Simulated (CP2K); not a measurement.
# NEXAFS of fluoride dihydrate from linear-response TDDFT

Where do the core excitations of fluoride dihydrate lie (F K and O K edges), and which settings decide that?

Method: linear-response TDDFT with core-valence separation, all-electron GAPW, in CP2K 2026.2.

Most raw output is cut from this account.

## 1. Set-up

Bond lengths: O2–H4 0.974 Å, O2–H5 1.001 Å, O3–H6 1.002 Å, O3–H7 0.974 Å. Angles: H4–O2–H5 92.6°, H6–O3–H7 92.6°.

## 2. Relaxing the start structure

The start structure is a rough guess, built from the bonding pattern.

The input, run.inp:

```
&GLOBAL
  PROJECT mol
  RUN_TYPE GEO_OPT
  PRINT_LEVEL LOW
  PREFERRED_DIAG_LIBRARY SCALAPACK
&END GLOBAL
&MOTION
  &GEO_OPT
    OPTIMIZER BFGS
    MAX_ITER 160
    MAX_FORCE 1.0E-3
    RMS_FORCE 6.0E-4
    MAX_DR 2.0E-2
    RMS_DR 1.0E-2
  &END GEO_OPT
&END MOTION
&FORCE_EVAL
  &DFT
    BASIS_SET_FILE_NAME BASIS_MOLOPT_UZH
    POTENTIAL_FILE_NAME POTENTIAL_UZH
    CHARGE -1
    &MGRID
      CUTOFF 320
      REL_CUTOFF 40
    &END MGRID
    &POISSON
      PERIODIC NONE
      PSOLVER WAVELET
    &END POISSON
    &SCF
      EPS_SCF 1.0E-6
      MAX_SCF 60
    &END SCF
    &XC
      &XC_FUNCTIONAL PBE
      &END XC_FUNCTIONAL
    &END XC
  &END DFT
  &SUBSYS
    &CELL
      ABC 12 12 12
      PERIODIC NONE
    &END CELL
    &TOPOLOGY
      &CENTER_COORDINATES
      &END CENTER_COORDINATES
    &END TOPOLOGY
    &COORD
      F    -0.013900    0.140300    0.003400
      O    -1.205500   -0.042300   -2.386900
      O     1.201600    0.081600    2.387900
      H    -1.771500   -0.434000   -1.697700
      H    -0.492200    0.201300   -1.727500
      H     0.451400    0.211700    1.737300
      H     1.830100   -0.158500    1.683500
    &END COORD
    &KIND F
      BASIS_SET TZV2P-MOLOPT-PBE-GTH-q7
      POTENTIAL GTH-PBE-q7
    &END KIND
    &KIND O
      BASIS_SET TZV2P-MOLOPT-PBE-GTH-q6
      POTENTIAL GTH-PBE-q6
    &END KIND
    &KIND H
      BASIS_SET TZV2P-MOLOPT-PBE-GTH-q1
      POTENTIAL GTH-PBE-q1
    &END KIND
  &END SUBSYS
&END FORCE_EVAL
```

On the command line:

```bash
OMP_NUM_THREADS=2 cp2k.psmp -i run.inp -o run.out
```

The job ended after 5.5 min (2 threads of Arm Neoverse V2, shared host; peak memory 0.98 GiB; 8.5 min of CPU time).

The optimisation converged. Bond lengths (Å): O–H 0.969 to 1.037.

## 3. F K edge, PBEh(45%), aug-cc-pVDZ

These atoms are excited: F1 (takes 2 H bonds).

The input, run.inp:

```
&GLOBAL
  PROJECT mol
  RUN_TYPE ENERGY
  PRINT_LEVEL LOW
  PREFERRED_DIAG_LIBRARY SCALAPACK
&END GLOBAL
&FORCE_EVAL
  &DFT
    BASIS_SET_FILE_NAME EMSL_BASIS_SETS
    POTENTIAL_FILE_NAME POTENTIAL
    AUTO_BASIS RI_XAS MEDIUM
    CHARGE -1
    &MGRID
      CUTOFF 300
      REL_CUTOFF 50
      NGRIDS 5
    &END MGRID
    &QS
      METHOD GAPW
    &END QS
    &POISSON
      PERIODIC NONE
      PSOLVER WAVELET
    &END POISSON
    &SCF
      SCF_GUESS ATOMIC
      EPS_SCF 1.0E-07
      MAX_SCF 60
    &END SCF
    &XC
      &XC_FUNCTIONAL
        &HYB_GGA_XC_PBEH
          _BETA 0.45
        &END HYB_GGA_XC_PBEH
      &END XC_FUNCTIONAL
      &HF
        FRACTION 0.45
        &MEMORY
          MAX_MEMORY 4800
        &END MEMORY
      &END HF
    &END XC
    &XAS_TDP
      &DONOR_STATES
        DEFINE_EXCITED BY_INDEX
        ATOM_LIST 1
        STATE_TYPES 1s
        N_SEARCH 3
        LOCALIZE
      &END DONOR_STATES
      TAMM_DANCOFF T
      N_EXCITED 24
      GRID F 150 200
      &KERNEL
        RI_REGION 3
        &XC_FUNCTIONAL
          &HYB_GGA_XC_PBEH
            _BETA 0.45
          &END HYB_GGA_XC_PBEH
        &END XC_FUNCTIONAL
        &EXACT_EXCHANGE
          FRACTION 0.45
        &END EXACT_EXCHANGE
      &END KERNEL
    &END XAS_TDP
    &LOCALIZE
    &END LOCALIZE
  &END DFT
  &SUBSYS
    &CELL
      ABC 13 13 13
      PERIODIC NONE
    &END CELL
    &TOPOLOGY
      &CENTER_COORDINATES
      &END CENTER_COORDINATES
    &END TOPOLOGY
    &COORD
      F    -0.041755    0.297178    0.003375
      O    -1.113035   -0.060705   -2.223433
      O     1.115778    0.119078    2.226439
      H    -1.929263   -0.504465   -1.949379
      H    -0.639512    0.098194   -1.314149
      H     0.608401    0.198050    1.327605
      H     1.999386   -0.147331    1.929542
    &END COORD
    &KIND F
      BASIS_SET aug-cc-pVDZ
      POTENTIAL ALL
    &END KIND
    &KIND O
      BASIS_SET aug-cc-pVDZ
      POTENTIAL ALL
    &END KIND
    &KIND H
      BASIS_SET aug-cc-pVDZ
      POTENTIAL ALL
    &END KIND
  &END SUBSYS
&END FORCE_EVAL
```

It took 32 s on 2 threads; peak memory 1.3 GiB.

105 basis functions. The leading line of an atom is its first one with 35 % of the strongest within 2.5 eV of its lowest line over the strength cut. The first lines with a strength over 0.0015, states within 0.01 eV together:

| atom | energy (eV) | states | strength, one atom |
| --- | --- | --- | --- |
| F1 (takes 2 H bonds) | 680.08 | 1 | 0.0021 |
|  | 681.98 | 1 | 0.0068 |
|  | 682.42 | 1 | 0.0059 |
|  | 682.97 | 1 | 0.0021 |
|  | 683.79 | 1 | 0.0092 |
|  | 684.67 | 1 | 0.0042 |
|  | 684.78 | 1 | 0.0053 |

On this uncorrected scale the thresholds (GW2X ionisation energy less its shift, from the run below) lie at F1 676.7 eV; lines above them are discretised continuum.

Broadened with Gaussians of full width 0.5 eV, alike atoms added (oscillator strength per eV; rows of zeros left out):

```csv
E (eV),sum
678.75,0.001
679.00,0.002
679.25,0.001
679.75,0.001
680.00,0.004
680.25,0.003
680.50,0.001
681.50,0.001
681.75,0.007
682.00,0.014
682.25,0.014
682.50,0.012
682.75,0.006
683.00,0.004
683.25,0.003
683.50,0.009
683.75,0.019
684.00,0.011
684.25,0.003
684.50,0.010
684.75,0.021
685.00,0.020
685.25,0.010
685.50,0.002
685.75,0.007
686.00,0.015
686.25,0.008
686.50,0.001
687.00,0.001
687.25,0.001
687.50,0.002
687.75,0.007
688.00,0.012
688.25,0.009
688.50,0.010
688.75,0.011
689.00,0.004
690.00,0.003
```

## 4. GW2X correction, F K edge

Changed: GW2X switched on. The orbitals of the earlier run with this functional and basis are copied in, so most of the SCF is skipped.

Edit run.inp of step 3 so:

```diff
@@ -25,3 +25,3 @@
     &SCF
-      SCF_GUESS ATOMIC
+      SCF_GUESS RESTART
       EPS_SCF 1.0E-07
@@ -64,2 +64,4 @@
       &END KERNEL
+      &GW2X
+      &END GW2X
     &END XAS_TDP
```

Wall time 9.6 s (2 threads); peak memory 1.3 GiB; 14 s of CPU time.

The closing ENERGY line (-251.568 Ha) differs from the SCF total energy (-252.564 Ha); it is printed after the GW2X step and isn't used here.

Against PBEh(45%) in aug-cc-pVDZ, the leading line moves by +5.43 eV, to 687.41 eV.

```csv
atom,GW2X shift (eV),core ionisation energy (eV),leading line (eV),term value (eV)
F1,5.44,682.16,687.41,-5.25
```

## 5. O K edge, PBEh(45%), aug-cc-pVDZ

These atoms are excited: O2 (bonded to 2 H, gives 1 H bond) and O3 (bonded to 2 H, gives 1 H bond).

Edit run.inp of step 4 so:

```diff
@@ -45,4 +45,4 @@
         DEFINE_EXCITED BY_INDEX
-        ATOM_LIST 1
-        STATE_TYPES 1s
+        ATOM_LIST 2 3
+        STATE_TYPES 1s 1s
         N_SEARCH 3
@@ -52,3 +52,3 @@
       N_EXCITED 24
-      GRID F 150 200
+      GRID O 150 200
       &KERNEL
@@ -64,4 +64,2 @@
       &END KERNEL
-      &GW2X
-      &END GW2X
     &END XAS_TDP
```

It took 11 s on 2 threads; peak memory 1.2 GiB.

105 basis functions. The leading line of an atom is its first one with 35 % of the strongest within 2.5 eV of its lowest line over the strength cut. The first lines with a strength over 0.0015, states within 0.01 eV together:

```
                              atom  energy (eV)  states  strength, one atom
O2 (bonded to 2 H, gives 1 H bond)       528.27       1              0.0105
                                         530.41       1              0.0021
                                         530.89       1              0.0061
                                         531.16       1              0.0149
                                         531.65       1              0.0158
                                         532.56       1              0.0056
                                         534.18       1              0.0039
O3 (bonded to 2 H, gives 1 H bond)       528.32       1              0.0107
                                         530.47       1              0.0021
                                         530.96       1              0.0070
                                         531.22       1              0.0139
                                         531.71       1              0.0158
                                         532.64       1              0.0055
                                         534.24       1              0.0049
```

On this uncorrected scale the thresholds (GW2X ionisation energy less its shift, from the run below) lie at O2 527.2 and O3 527.3 eV; lines above them are discretised continuum.

Broadened with Gaussians of full width 0.5 eV, alike atoms added (oscillator strength per eV; rows of zeros left out):

```
E (eV)    sum     O2     O3
527.75  0.002  0.001  0.001
528.00  0.015  0.009  0.006
528.25  0.038  0.020  0.019
528.50  0.025  0.011  0.014
528.75  0.004  0.002  0.003
529.50  0.001  0.001  0.000
529.75  0.003  0.002  0.001
530.00  0.004  0.002  0.002
530.25  0.006  0.003  0.003
530.50  0.011  0.006  0.005
530.75  0.027  0.015  0.012
531.00  0.060  0.031  0.028
531.25  0.067  0.033  0.034
531.50  0.061  0.031  0.030
531.75  0.057  0.027  0.030
532.00  0.020  0.008  0.011
532.25  0.007  0.004  0.003
532.50  0.018  0.010  0.008
532.75  0.016  0.007  0.009
533.00  0.004  0.001  0.002
533.75  0.003  0.002  0.001
534.00  0.015  0.008  0.008
534.25  0.037  0.018  0.020
534.50  0.048  0.023  0.025
534.75  0.034  0.017  0.017
535.00  0.018  0.009  0.009
535.25  0.004  0.002  0.002
535.50  0.002  0.001  0.001
535.75  0.003  0.001  0.001
536.00  0.009  0.005  0.004
536.25  0.042  0.022  0.020
536.50  0.060  0.030  0.030
536.75  0.029  0.014  0.015
537.00  0.013  0.006  0.006
537.25  0.008  0.004  0.004
537.50  0.004  0.002  0.002
537.75  0.005  0.003  0.002
538.00  0.006  0.003  0.003
538.25  0.007  0.003  0.003
538.50  0.004  0.002  0.002
538.75  0.002  0.001  0.001
539.00  0.007  0.004  0.003
539.25  0.015  0.008  0.007
539.50  0.024  0.013  0.011
539.75  0.021  0.010  0.011
540.00  0.006  0.002  0.004
540.25  0.003  0.001  0.001
540.50  0.004  0.002  0.002
540.75  0.002  0.001  0.001
541.00  0.001  0.001  0.000
541.25  0.004  0.003  0.001
```

## 6. GW2X correction, O K edge

Changed: GW2X switched on. The orbitals of the earlier run with this functional and basis are copied in, so most of the SCF is skipped.

Edit run.inp of step 5 so:

```diff
@@ -64,2 +64,4 @@
       &END KERNEL
+      &GW2X
+      &END GW2X
     &END XAS_TDP
```

The job ended after 12 s (2 threads; peak memory 1.2 GiB).

The closing ENERGY line (-251.568 Ha) differs from the SCF total energy (-252.564 Ha); it is printed after the GW2X step and isn't used here.

Against PBEh(45%) in aug-cc-pVDZ, the leading lines move by +5.59 eV (O2, to 533.86) and +5.60 eV (O3, to 533.92).

| atom | GW2X shift (eV) | core ionisation energy (eV) | leading line (eV) | term value (eV) |
| --- | --- | --- | --- | --- |
| O2 | 5.58 | 532.80 | 533.86 | -1.06 |
| O3 | 5.60 | 532.89 | 533.92 | -1.03 |

## 7. Another functional, F K edge

Changed: functional from PBEh(45%) to PBE.

Edit run.inp of step 3 so:

```diff
@@ -31,12 +31,5 @@
       &XC_FUNCTIONAL
-        &HYB_GGA_XC_PBEH
-          _BETA 0.45
-        &END HYB_GGA_XC_PBEH
+        &PBE
+        &END PBE
       &END XC_FUNCTIONAL
-      &HF
-        FRACTION 0.45
-        &MEMORY
-          MAX_MEMORY 4800
-        &END MEMORY
-      &END HF
     &END XC
@@ -56,9 +49,5 @@
         &XC_FUNCTIONAL
-          &HYB_GGA_XC_PBEH
-            _BETA 0.45
-          &END HYB_GGA_XC_PBEH
+          &PBE
+          &END PBE
         &END XC_FUNCTIONAL
-        &EXACT_EXCHANGE
-          FRACTION 0.45
-        &END EXACT_EXCHANGE
       &END KERNEL
```

Wall time 29 s (2 threads); peak memory 1.1 GiB; 45 s of CPU time.

For F1 the rule picks another line of the list in the two runs, so no shift is given.

## 8. Another basis, F K edge

Changed: basis from aug-cc-pVDZ to pc-1.

Edit run.inp of step 3 so:

```diff
@@ -87,3 +87,3 @@
     &KIND F
-      BASIS_SET aug-cc-pVDZ
+      BASIS_SET pc-1
       POTENTIAL ALL
@@ -91,3 +91,3 @@
     &KIND O
-      BASIS_SET aug-cc-pVDZ
+      BASIS_SET pc-1
       POTENTIAL ALL
@@ -95,3 +95,3 @@
     &KIND H
-      BASIS_SET aug-cc-pVDZ
+      BASIS_SET pc-1
       POTENTIAL ALL
```

Elapsed: 24 s, on 2 threads; peak memory 1.1 GiB.

For F1 the rule picks another line of the list in the two runs, so no shift is given.

| atom | energy (eV) | states | strength, one atom |
| --- | --- | --- | --- |
| F1 (takes 2 H bonds) | 679.92 | 1 | 0.0046 |
|  | 683.81 | 1 | 0.0208 |
|  | 691.96 | 1 | 0.0205 |
|  | 695.54 | 1 | 0.0086 |

## 9. Another functional, O K edge

Changed: functional from PBEh(45%) to PBE. The orbitals of the earlier run with this functional and basis are copied in, so most of the SCF is skipped.

Edit run.inp of step 5 so:

```diff
@@ -31,12 +31,5 @@
       &XC_FUNCTIONAL
-        &HYB_GGA_XC_PBEH
-          _BETA 0.45
-        &END HYB_GGA_XC_PBEH
+        &PBE
+        &END PBE
       &END XC_FUNCTIONAL
-      &HF
-        FRACTION 0.45
-        &MEMORY
-          MAX_MEMORY 4800
-        &END MEMORY
-      &END HF
     &END XC
@@ -56,9 +49,5 @@
         &XC_FUNCTIONAL
-          &HYB_GGA_XC_PBEH
-            _BETA 0.45
-          &END HYB_GGA_XC_PBEH
+          &PBE
+          &END PBE
         &END XC_FUNCTIONAL
-        &EXACT_EXCHANGE
-          FRACTION 0.45
-        &END EXACT_EXCHANGE
       &END KERNEL
```

Elapsed: 9.4 s, on 2 threads; peak memory 1.1 GiB; 16 s of CPU time.

Against PBEh(45%) in aug-cc-pVDZ, the leading lines move by -19.94 eV (O2, to 508.33) and -19.93 eV (O3, to 508.39); the strength of O2's goes from 0.0105 to 0.0016, so the two may not be the same state. The next line of O2 over the strength cut lies 3.29 eV higher, against 2.14.

## 10. Another basis, O K edge

Changed: basis from aug-cc-pVDZ to pc-1. The orbitals of the earlier run with this functional and basis are copied in, so most of the SCF is skipped.

Edit run.inp of step 5 so:

```diff
@@ -87,3 +87,3 @@
     &KIND F
-      BASIS_SET aug-cc-pVDZ
+      BASIS_SET pc-1
       POTENTIAL ALL
@@ -91,3 +91,3 @@
     &KIND O
-      BASIS_SET aug-cc-pVDZ
+      BASIS_SET pc-1
       POTENTIAL ALL
@@ -95,3 +95,3 @@
     &KIND H
-      BASIS_SET aug-cc-pVDZ
+      BASIS_SET pc-1
       POTENTIAL ALL
```

It took 7.6 s on 2 threads; peak memory 1.1 GiB; 12 s of CPU time.

Against PBEh(45%) in aug-cc-pVDZ, the leading lines move by -0.07 eV (O2, to 528.20) and -0.08 eV (O3, to 528.24); the strength of O2's goes from 0.0105 to 0.0246. The next line of O2 over the strength cut lies 3.63 eV higher, against 2.14.

| atom | energy (eV) | states | strength, one atom |
| --- | --- | --- | --- |
| O2 (bonded to 2 H, gives 1 H bond) | 528.20 | 1 | 0.0246 |
|  | 531.83 | 1 | 0.0045 |
|  | 533.06 | 1 | 0.0211 |
|  | 536.84 | 1 | 0.0018 |
| O3 (bonded to 2 H, gives 1 H bond) | 528.24 | 1 | 0.0247 |
|  | 531.94 | 1 | 0.0055 |
|  | 533.07 | 1 | 0.0209 |
|  | 536.97 | 1 | 0.0018 |

## 11. The F K edge level by level

| level | exact exchange (%) | F1 (eV) |
| --- | --- | --- |
| PBE | 0 | 661.23 |
| PBEh(45%) | 45 | 681.98* |
| PBEh(45%) + GW2X | 45 | 687.41* |

Leading lines; a star marks one with a weaker line over the strength cut below it.

## 12. The O K edge level by level

| level | exact exchange (%) | O2 (eV) | O3 (eV) |
| --- | --- | --- | --- |
| PBE | 0 | 508.33 | 508.39 |
| PBEh(45%) | 45 | 528.27 | 528.32 |
| PBEh(45%) + GW2X | 45 | 533.86 | 533.92 |

Leading lines.

## 13. Summary of results

- F 1s ionisation energy, PBEh(45%) + GW2X: F1 682.16 eV
- O 1s ionisation energy, PBEh(45%) + GW2X: O2 532.80 and O3 532.89 eV
- F K edge, leading lines, PBEh(45%) + GW2X: F1 687.41 eV
- O K edge, leading lines, PBEh(45%) + GW2X: O2 533.86 eV and O3 533.92 eV

In words: At the O K edge the leading line of O2 moves from 508.3 eV (PBE) to 528.3 eV (PBEh(45%)); with GW2X it lies at 533.9 eV (PBEh(45%)). At PBEh(45%) + GW2X the leading lines run from O2 (bonded to 2 H, gives 1 H bond) to O3 (bonded to 2 H, gives 1 H bond) over 0.06 eV. Lines are vertical, at one geometry, with no vibrational structure. GW2X ionisation energies and lines can be off by 1 to 2 eV either way, and a good line position may hide errors that cancel. These values hold no scalar relativity, about 0.7 eV for F 1s. Rydberg lines, and the discretised continuum above threshold, depend on the basis and the box. This is one low-energy arrangement of the cluster, relaxed without a dispersion correction; others exist. The ion (charge -1) is isolated, with no counter-ion or solvent. In an isolated anion many lines lie above the ionisation threshold and are held only by the finite basis.

[Logs are printed without paths, hosts, clocks, repeated set-up lines and the standing remarks that a program may print on its own settings, such as how far it seeks lower states.]

[Hosts, paths, dates, database ids (printed as entryN), source tags and the programs' standing remarks are cut or masked in the printed files.]
